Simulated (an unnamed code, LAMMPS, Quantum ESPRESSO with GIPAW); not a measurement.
# Si5Ba5O15: from melt to NMR spectrum

Which local units give which NMR lines? A small periodic model is made and every site computed. The system is a silicate glass of 25 atoms, Si5Ba5O15.

**1. Making the glass**

A glass has no crystal structure to start from, so one is made by melting and cooling. A pair potential does this in seconds, where DFT would need days.

5 SiO2 and 5 BaO are placed at random in a cube, melted at 3000 K and cooled at 100 K/ps under a pair potential with partial charges, then annealed from 600 K and put through a short minimisation. The parameters are a working set for making starting structures, not a validated force field for this composition.

glass.data reads:

```
glass

25 atoms
3 atom types

0 7.5770 xlo xhi
0 7.5770 ylo yhi
0 7.5770 zlo zhi

Masses

1 28.085 # Si
2 137.327 # Ba
3 15.999 # O

Atoms # charge

1 1 2.4000 5.7202 1.3971 1.5932
2 1 2.4000 4.3050 2.7853 4.6305
3 1 2.4000 3.4191 0.4016 0.1991
4 1 2.4000 6.4086 7.1747 0.2448
5 1 2.4000 0.8269 4.8854 6.2393
6 2 1.2000 0.0843 6.5274 1.6404
7 2 1.2000 2.8184 1.6450 5.5012
8 2 1.2000 6.2713 0.0217 4.1227
9 2 1.2000 2.8583 1.2272 2.3717
10 2 1.2000 5.0476 6.0862 6.4478
11 3 -1.2000 0.3804 0.7668 5.0906
12 3 -1.2000 5.0289 6.2666 3.2973
13 3 -1.2000 6.2710 3.8651 1.2620
14 3 -1.2000 6.0360 2.5581 5.3038
15 3 -1.2000 2.9406 5.4287 1.9019
16 3 -1.2000 5.2604 4.0636 3.1570
17 3 -1.2000 5.3270 1.1870 6.6574
18 3 -1.2000 7.2888 5.8182 4.2353
19 3 -1.2000 3.0584 4.6642 7.5665
20 3 -1.2000 3.7308 4.4823 4.2937
21 3 -1.2000 2.6637 6.0693 4.9038
22 3 -1.2000 7.3036 1.0126 2.7147
23 3 -1.2000 3.8538 2.8916 7.0934
24 3 -1.2000 1.4358 1.7549 0.0012
25 3 -1.2000 1.6280 6.6291 6.6290
```

in.glass reads:

```
units metal
atom_style charge
boundary p p p
read_data glass.data
pair_style hybrid/overlay coul/dsf 0.25 8.0 pedone 5.5
pair_coeff * * coul/dsf
pair_coeff 1 1 pedone 0 1 1 20 # Si-Si
pair_coeff 1 2 pedone 0 1 1 20 # Si-Ba
pair_coeff 1 3 pedone 0.340554 2.0067 2.1 1 # Si-O
pair_coeff 2 2 pedone 0 1 1 20 # Ba-Ba
pair_coeff 2 3 pedone 0.065011 1.547596 3.39341 5 # Ba-O
pair_coeff 3 3 pedone 0.042395 1.379316 3.618701 22 # O-O
neigh_modify every 1 delay 0 check yes one 4000
minimize 1e-6 1e-6 300 3000
reset_timestep 0
timestep 0.001
velocity all create 3000 6568 mom yes rot yes
thermo_style custom step temp pe press vol density
thermo 5000
fix 1 all nvt temp 3000 3000 0.1
run 20000
unfix 1
timestep 0.002
thermo 1125
dump 1 all custom 2700 quench.dump id type xs ys zs
dump_modify 1 sort id
fix 2 all nvt temp 3000 300 0.1
run 13500
unfix 2
undump 1
thermo 2500
fix 3 all npt temp 600 300 0.1 iso 1.0 1.0 1.0
run 15000
unfix 3
fix 4 all box/relax iso 0.0
minimize 1e-10 1e-8 2000 20000
write_dump all custom final.dump id type xs ys zs modify sort id
```

Command:

```bash
$ lmp -in in.glass -log none -nocite
```

Numbers of over 12 decimals in the logs are rounded to 6 here.

What it wrote:

```text
LAMMPS
  orthogonal box = (0 0 0) to (7.577 7.577 7.577)
  25 atoms
   Step          Temp          E_pair         E_mol          TotEng         Press
         0   0             -137.04885      0             -137.04885      212816.51
        76   0             -329.7281       0             -329.7281      -8346.5109
76 steps with 25 atoms
Minimization stats:
  Stopping criterion = linesearch alpha is zero
  Energy initial, next-to-last, final =
     -137.048845530922  -329.728098050456  -329.728098050456
   Step          Temp          PotEng         Press          Volume        Density
         0   3000          -329.7281       14505.497      435.00261      4.0732394
      5000   3384.0981     -321.88653     -2925.4094      435.00261      4.0732394
     10000   3410.4695     -322.49445      57223.814      435.00261      4.0732394
     15000   3324.343      -320.52075      40570.445      435.00261      4.0732394
     20000   2999.5311     -321.17438      23712.908      435.00261      4.0732394
20000 steps with 25 atoms
   Step          Temp          PotEng         Press          Volume        Density
     20000   2999.5311     -321.17438      23712.908      435.00261      4.0732394
     20250   2974.8897     -323.02384      36289.454      435.00261      4.0732394
     21375   3347.1207     -323.20769      29819.787      435.00261      4.0732394
     22500   2832.0586     -325.98075      848.76517      435.00261      4.0732394
     23625   2283.0612     -324.11704      54809.237      435.00261      4.0732394
     24750   1848.6666     -325.10467      14591.652      435.00261      4.0732394
     25875   2418.8354     -325.899        3124.3893      435.00261      4.0732394
     27000   1397.4947     -328.47031      3523.194       435.00261      4.0732394
     28125   1277.7034     -327.68973      34626.401      435.00261      4.0732394
     29250   1194.393      -328.78494     -13600.922      435.00261      4.0732394
     30375   663.96694     -329.43017      16981.299      435.00261      4.0732394
     31500   605.75248     -330.65061      60.091575      435.00261      4.0732394
     32625   549.31498     -331.49347     -26180.989      435.00261      4.0732394
     33500   332.38154     -331.40119     -3969.7011      435.00261      4.0732394
13500 steps with 25 atoms
   Step          Temp          PotEng         Press          Volume        Density
     33500   332.38154     -331.40119     -3969.7011      435.00261      4.0732394
     35000   397.39094     -330.86705     -36140.391      436.82009      4.0562918
     37500   664.19392     -331.32679     -3883.9721      418.28139      4.2360712
     40000   505.49521     -331.31434     -561.2865       436.21194      4.061947
     42500   350.66463     -331.35745      15012.426      422.19865      4.1967679
     45000   252.00278     -331.47307      3561.1875      419.68232      4.2219309
     47500   261.31561     -331.62174     -8477.1062      429.4746       4.1256684
     48500   297.72958     -331.80506      6455.7897      422.75998      4.1911955
15000 steps with 25 atoms
WARNING: Energy due to 1 extra global DOFs will be included in minimizer energies
   Step          Temp          PotEng         Press          Volume        Density
     48500   297.72958     -331.80506      6455.7897      422.75998      4.1911955
     48612   297.72958     -332.57161      2454.1837      420.86743      4.2100425
112 steps with 25 atoms
Minimization stats:
  Stopping criterion = energy tolerance
  Energy initial, next-to-last, final =
     -331.805064151126  -332.571612588715  -332.571612608257
```

**2. Relaxation by DFT**

Shieldings move by ppm for hundredths of an ångström, so the atoms must first be relaxed by DFT. Cell and atoms are free.

This step: DFT, PBE, plane waves, PAW, scalar-relativistic, relaxation; PAW set soft_1 (unnamed code).

input.yaml reads:

```yaml
crystal:
  lattice:
    - [7.4940244564, 0.0, 0.0]
    - [0.0, 7.4940244564, 0.0]
    - [0.0, 0.0, 7.4940244564]
  atoms:
    - { symbol: Si, position: [0.458923, 0.064549, 0.269694] }
    - { symbol: Si, position: [0.029875, 0.630679, 0.535589] }
    - { symbol: Si, position: [0.655965, 0.774587, 0.097575] }
    - { symbol: Si, position: [0.556802, 0.394055, 0.998243] }
    - { symbol: Si, position: [0.94557, 0.368871, 0.826019] }
    - { symbol: Ba, position: [0.265073, 0.061774, 0.798129] }
    - { symbol: Ba, position: [0.739568, 0.938244, 0.666498] }
    - { symbol: Ba, position: [0.496975, 0.495013, 0.51665] }
    - { symbol: Ba, position: [0.184386, 0.656546, 0.082382] }
    - { symbol: Ba, position: [0.995627, 0.133951, 0.322036] }
    - { symbol: O, position: [0.100176, 0.829847, 0.539759] }
    - { symbol: O, position: [0.455246, 0.130966, 0.468657] }
    - { symbol: O, position: [0.151381, 0.510161, 0.413628] }
    - { symbol: O, position: [0.400943, 0.413386, 0.863668] }
    - { symbol: O, position: [0.28403, 0.990726, 0.188398] }
    - { symbol: O, position: [0.537363, 0.851927, 0.93532] }
    - { symbol: O, position: [0.608612, 0.903113, 0.266452] }
    - { symbol: O, position: [0.037068, 0.307419, 0.002426] }
    - { symbol: O, position: [0.953129, 0.223479, 0.672188] }
    - { symbol: O, position: [0.027449, 0.551627, 0.743392] }
    - { symbol: O, position: [0.855542, 0.785337, 0.049869] }
    - { symbol: O, position: [0.535048, 0.227235, 0.136032] }
    - { symbol: O, position: [0.824, 0.62811, 0.486658] }
    - { symbol: O, position: [0.576057, 0.572417, 0.123616] }
    - { symbol: O, position: [0.734105, 0.386384, 0.87793] }
  symmetry: { detect: false }
kpoints:
  mp_grid: { grid: [2, 2, 2] }
scf:
  occupations: { method: fermi_dirac, width: 0.05 }
hamiltonian:
  xc: pbe
  pseudopotentials: { kind: paw, paw: { folder: soft_1 } }
output:
  forces: true
  stress: true
relax:
  f_tol: 0.04
  max_steps: 100
  escape_saddle: false
  cell: { stress_tol: 0.4, fix: [] }
```

Command:

```bash
$ dft run input.yaml --threads 4 --pin off --max-ram 14336MiB --backend cpu --events-out ev --progress --plain --runs-dir out
```

What it wrote:

```text
Engine: dft, aarch64-unknown-linux-gnu
Pseudopotentials: kind: paw
Pseudopotential: Si, paw, valence charge 4, recommended cutoff 420 eV (normal), soft_1/Si.paw
Pseudopotential: Ba, paw, valence charge 10, recommended cutoff 420 eV (normal), soft_1/Ba.paw
Pseudopotential: O, paw, valence charge 6, recommended cutoff 420 eV (normal), soft_1/O.paw
Functional definition: PBE
  parameter kappa = 0.804
  parameter beta = 0.066725
  exchange = pbe_x(kappa = kappa, mu = beta*pi^2/3)
  correlation = pbe_c(beta = beta)
Crystal: 25 atoms, lattice volume = 420.867 Å³
Basis set: ecut = 420 eV, 8217 PW (Γ), exchange–correlation on 108×108×108 points (8 copies of the dense FFT grid, shifted against one another)
Bands: 105, of which v1, the nominal top of the filled ones, is band 80 counted from 1 (79 counted from 0)
Symmetry: 1 space group operations
k-points: 8
Non-local potential: Si, projectors of the file, l = 0: 2, l = 1: 2, l = 2: 1
Non-local potential: Ba, projectors of the file, l = 0: 3, l = 1: 2, l = 2: 2, l = 3: 2
Non-local potential: O, projectors of the file, l = 0: 2, l = 1: 2, l = 2: 1
PAW form: soft (Blöchl's): semilocal exchange-correlation on the pseudo side does not see the compensation charge
PAW one-centre angular grid: Si, 110 points (default); XC on 64 Gauss nodes
PAW one-centre angular grid: Ba, 194 points (default); XC on 64 Gauss nodes
PAW one-centre angular grid: O, 110 points (default); XC on 64 Gauss nodes
Initial density: superposition of atomic densities (chi_scale 0.1, normalization cell, long waves kept (reshape's long-wave potential 0.28 eV rms))
Initial wavefunctions: pseudopotential atomic-orbital guess
Functional: x = pbe(κ = 0.804, μ = 0.219515), c = pbe(β = 0.066725)
SCF iter   1: F=—  HF=-41481.758612 eV  |F-HF|=—  |Δ(HF+E_count)|=         —  Δρ=5.76e-2  dr2=2.88e1  ethr=3.10e-3  ⟨swp⟩=10.9  Hψ=4909  notcnv=0  defer=58
preconditioner: auto → Resta (q_TF=auto, 2.322 Å⁻¹)  ε∞=4.1  [insulator: Δε(μ)=2.019 eV  Ē_g=12.563 eV  σ=0.050 eV  W_gap=1.00  n_scr=80 (ndim 8)  ℏωp=22.2 eV  f_vac=0.000  D(μ)=0.00/eV (n_scr^D=0)  ε∞_Penn≈4.1]
SCF iter   2: F=—  HF=-41475.101587 eV  |F-HF|=—  |Δ(HF+E_count)|=    6.66e0  Δρ=3.30e-2  dr2=9.21e0  ethr=3.10e-3  ⟨swp⟩=3.1  Hψ=1666  notcnv=0  defer=152
SCF iter   3: F=—  HF=-41472.791287 eV  |F-HF|=—  |Δ(HF+E_count)|=    2.31e0  Δρ=2.38e-2  dr2=2.48e0  ethr=3.10e-3  ⟨swp⟩=3.8  Hψ=1668  notcnv=0  defer=158
SCF iter   4: F=—  HF=-41472.251482 eV  |F-HF|=—  |Δ(HF+E_count)|=   5.40e-1  Δρ=5.41e-3  dr2=1.43e-1  ethr=1.55e-3  ⟨swp⟩=3.2  Hψ=1607  notcnv=0  defer=158
SCF iter   5: F=—  HF=-41472.293106 eV  |F-HF|=—  |Δ(HF+E_count)|=   4.16e-2  Δρ=2.70e-3  dr2=2.56e-2  ethr=8.94e-5  ⟨swp⟩=2.8  Hψ=1328  notcnv=0  defer=158
SCF iter   6: F=—  HF=-41472.294426 eV  |F-HF|=—  |Δ(HF+E_count)|=   1.32e-3  Δρ=9.11e-4  dr2=3.50e-3  ethr=1.60e-5  ⟨swp⟩=2.0  Hψ=1310  notcnv=0  defer=158
SCF iter   7: F=—  HF=-41472.296439 eV  |F-HF|=—  |Δ(HF+E_count)|=   2.01e-3  Δρ=3.21e-4  dr2=4.75e-4  ethr=2.19e-6  ⟨swp⟩=2.0  Hψ=1244  notcnv=0  defer=158
SCF iter   8: F=—  HF=-41472.296896 eV  |F-HF|=—  |Δ(HF+E_count)|=   4.57e-4  Δρ=2.02e-4  dr2=1.37e-4  ethr=2.97e-7  ⟨swp⟩=2.0  Hψ=1282  notcnv=0  defer=158
SCF iter   9: F=—  HF=-41472.296919 eV  |F-HF|=—  |Δ(HF+E_count)|=   2.30e-5  Δρ=3.93e-5  dr2=8.68e-6  ethr=8.58e-8  ⟨swp⟩=2.0  Hψ=1270  notcnv=0  defer=158
SCF iter  10: F=—  HF=-41472.297362 eV  |F-HF|=—  |Δ(HF+E_count)|=   4.44e-4  Δρ=2.65e-5  dr2=2.49e-6  ethr=5.43e-9  ⟨swp⟩=2.0  Hψ=1440  notcnv=0  defer=158
SCF iter  11: F=—  HF=-41472.297363 eV  |F-HF|=—  |Δ(HF+E_count)|=   2.11e-7  Δρ=1.30e-5  dr2=6.63e-7  ethr=1.56e-9  ⟨swp⟩=2.0  Hψ=1242  notcnv=0  defer=158
SCF iter  12: F=-41472.297363 eV  HF=-41472.297363 eV  |F-HF|=1.44e-8  |Δ(HF+E_count)|=   1.40e-7  Δρ=4.38e-6  dr2=9.08e-8  ethr=6.25e-11  ⟨swp⟩=3.0  Hψ=3249  notcnv=0
[...]
SCF converged after 5 iterations
Free energy (F): -41474.659257 eV
Harris-Foulkes:  -41474.659257 eV  (|F-HF|=1.08e-8)
Internal energy: -41474.659257 eV  (E = F + TS)
E sigma→0 (E₀):  -41474.659257 eV
Fermi energy:    7.607654 eV
--- Per-component energies (eV) ---
  E_band       = -429.397771
  E_kinetic    = 3582.277321
  E_local      = -8326.662291  (includes V_loc(G=0)·N_el)
  E_nonlocal   = 1358.950131
  E_hartree    = 3050.985789
  E_xc         = -2363.933701
  E_vxc        = -2271.458512  (∫ρ·V_xc dr)
  E_paw        = -30980.757087  (= ΣΔE_a)
  E_vpaw       = -874.487873  (= ΣTr[D̂ρ^β])
  E_aug_tail   = 0.011908  (compensation charges beyond the density's cutoff)
  E_ewald      = -7795.531326
  E_smearing   = -0.000000  (= −TS)
  E_closure    = 0.000000  (closes the sum)
  Σ components = -41474.659257   (vs F -41474.659257, Δ=0.00e0)
--- Forces (eV/Å), atoms counted from 1 ---
  atom   1  Si     0.00538505    -0.00141769     0.00329604
  atom   2  Si     0.00334773     0.00270416    -0.00647027
  atom   3  Si    -0.00641034     0.00357223     0.00077974
  atom   4  Si     0.00007806    -0.00620144    -0.00432394
  atom   5  Si    -0.01785870    -0.00397318     0.00304254
  atom   6  Ba     0.00227687    -0.00059167     0.00391066
  atom   7  Ba    -0.00029164     0.00830312     0.00008818
  atom   8  Ba    -0.00104281    -0.00186328    -0.00298916
  atom   9  Ba     0.00382184    -0.00340034     0.00486930
  atom  10  Ba    -0.00220194     0.00140916     0.00444867
  atom  11  O     -0.00203865    -0.00205219    -0.00214108
  atom  12  O     -0.00143884     0.00118625     0.00473363
  atom  13  O     -0.00327252     0.00354470     0.00535049
  atom  14  O     -0.00076944     0.00055579    -0.00253016
[...]
atom  21  O      0.00199422    -0.00030767    -0.00087481
  atom  22  O      0.00162797     0.00387683    -0.00052597
  atom  23  O      0.00232314    -0.00205160     0.00347105
  atom  24  O      0.00629704     0.00194147     0.00076437
  atom  25  O      0.00953165    -0.00515226     0.00347911
  max |Σ_I F_I| component: 1.02e-5 eV/Å
--- Stress (GPa, compression-positive) ---
        0.078980      -0.109048       0.014902
       -0.109049       0.208662      -0.185859
        0.014905      -0.185858      -0.008944
  P = ⅓ Tr σ = 0.0929 GPa (0.929 kbar)
--- Relaxed structure (11 steps of the walk, 9 accepted, 1 SCFs on fresh bases) ---
  F+E_penalty+E_count = -41474.65925710 eV   max|allowed force component| = 1.786e-2 eV/Å   (the final SCF, on the basis selected at the relaxed cell)
  cell:  # Å, volume = 417.6582 Å³
    - [7.536493, -0.180033, -0.052053]
    - [-0.180033, 7.636192, -0.348236]
    - [-0.052053, -0.348236, 7.277749]
  atoms:
    - { symbol: Si, position: [0.468735, 0.086133, 0.270962] }
    - { symbol: Si, position: [0.014349, 0.613270, 0.547842] }
    - { symbol: Si, position: [0.667093, 0.795765, 0.063677] }
    - { symbol: Si, position: [0.569977, 0.401583, 1.014742] }
    - { symbol: Si, position: [0.936001, 0.346462, 0.815248] }
    - { symbol: Ba, position: [0.256937, 0.060345, 0.799704] }
    - { symbol: Ba, position: [0.745354, 0.920062, 0.637259] }
    - { symbol: Ba, position: [0.483574, 0.480101, 0.563353] }
    - { symbol: Ba, position: [0.171783, 0.648414, 0.091309] }
    - { symbol: Ba, position: [0.990347, 0.158977, 0.286457] }
    - { symbol: O, position: [0.081350, 0.820565, 0.579282] }
    - { symbol: O, position: [0.457313, 0.143357, 0.490974] }
    - { symbol: O, position: [0.143027, 0.500648, 0.404541] }
    - { symbol: O, position: [0.386662, 0.397292, 0.900627] }
    - { symbol: O, position: [0.283981, 1.021650, 0.166401] }
    - { symbol: O, position: [0.534598, 0.824319, 0.890203] }
    - { symbol: O, position: [0.616125, 0.928446, 0.254014] }
    - { symbol: O, position: [0.027983, 0.310765, 0.00712799] }
    - { symbol: O, position: [0.959497, 0.191315, 0.652000] }
    - { symbol: O, position: [0.032649, 0.532245, 0.757078] }
    - { symbol: O, position: [0.875715, 0.836800, 0.031069] }
    - { symbol: O, position: [0.572569, 0.256319, 0.172036] }
    - { symbol: O, position: [0.801242, 0.596707, 0.502239] }
    - { symbol: O, position: [0.613471, 0.594886, 0.131381] }
    - { symbol: O, position: [0.718583, 0.363977, 0.851282] }
```

Run time: 81 s. Hardware: 4 threads of Arm Neoverse V1, shared host; peak memory 1.3 GiB; 5.2 min of CPU time.

Relaxation path:

```
step  energy less that of the first step (eV)  largest force component (eV/Å)  pressure (GPa)  volume (Å³)
   1                                   0.0000                          3.3405            4.56       420.87
   2                                  -1.4264                          1.5968            5.44       404.47
   3                                  -1.9868                          0.8631            1.96       414.27
   4                                  -2.2357                          0.3298           -0.09       418.21
   5                                  -2.2319                          0.4709            0.06       416.29
   6                                  -2.2953                          0.1673            0.01       418.27
   7                                  -2.3254                          0.0616            0.03       417.54
   8                                  -2.3286                          0.0656            0.07       417.27
   9                                  -2.3290                          0.1093           -0.06       417.76
  10                                  -2.3279                          0.0656           -0.10       418.25
  11                                  -2.3333                          0.0176            0.00       417.66
 12*                                  -2.3619                          0.0179            0.09       417.66
```

Relaxation steps marked * repeat the geometry before them on a plane-wave basis chosen anew for their cell, so energy and pressure can jump there. Relaxation steps 5, 10 were tried and not accepted.

```
     cell as run  before  after  change
           a (Å)   7.494  7.539  +0.6 %
           b (Å)   7.494  7.646  +2.0 %
           c (Å)   7.494  7.286  -2.8 %
           α (°)   90.00  95.34  +5.9 %
           β (°)   90.00  90.74  +0.8 %
           γ (°)   90.00  92.70  +3.0 %
volume (Å³/atom)   16.83  16.71  -0.8 %
```

The atoms that moved most (Å, as changes of fractional coordinates times the final cell):

```
atom      dx      dy      dz  length
 O21   0.144   0.396  -0.156   0.449
 O22   0.276   0.203   0.250   0.424
 Ba8  -0.101  -0.128   0.346   0.382
 O16  -0.014  -0.195  -0.319   0.374
Ba10  -0.042   0.204  -0.267   0.339
 O11  -0.142  -0.081   0.292   0.335
 O24   0.278   0.162   0.047   0.325
 O14  -0.107  -0.133   0.275   0.324
```

Final coordinates:

```xyz
25
Lattice="7.5365 -0.1800 -0.0521 -0.1800 7.6362 -0.3482 -0.0521 -0.3482 7.2777" Properties=species:S:1:pos:R:3 pbc="T T T"
Si    3.5030    0.4790    1.9176
Si   -0.0308    4.4897    3.7727
Si    4.8810    5.9343    0.1516
Si    4.1705    2.6106    7.2155
Si    6.9494    2.1932    5.7638
Ba    1.8839    0.1361    5.7857
Ba    5.4185    6.6697    4.2786
Ba    3.5287    3.3829    3.9076
Ba    1.1732    4.8887    0.4298
Ba    7.4202    0.9359    1.9778
O     0.4352    6.0496    3.9259
O     3.3952    0.8414    3.4995
O     0.9667    3.6564    2.7624
O     2.7957    2.6506    6.3961
O     1.9476    7.6924    0.8405
O     3.8342    5.8884    6.1638
O     4.4630    6.8904    1.4933
O     0.1546    2.3655   -0.0578
O     7.1629    1.0611    4.6285
O     0.1108    3.7948    5.3228
O     6.4476    6.2215   -0.1109
O     4.2601    1.7943    1.1330
O     5.9050    4.2374    3.4057
O     4.5095    4.3865    0.7171
O     5.3058    2.3536    6.0313
```

(Continued in part 2 of 3.)

[Banner, clock, file and message-heading lines were taken out of the pw.x and gipaw.x logs.]

[Logs are printed without paths, hosts, clocks, repeated set-up lines and the standing remarks that a program may print on its own settings, such as how far it seeks lower states.]

[Hosts, paths, dates, database ids (printed as entryN), source tags and the programs' standing remarks are cut or masked in the printed files.]

[Where a shifted k mesh is named, it is that of the shielding runs; field gradients and relaxations by the unnamed code can have run on the unshifted mesh.]

[This study's Quantum ESPRESSO runs used a patched development version (8.0dev).]
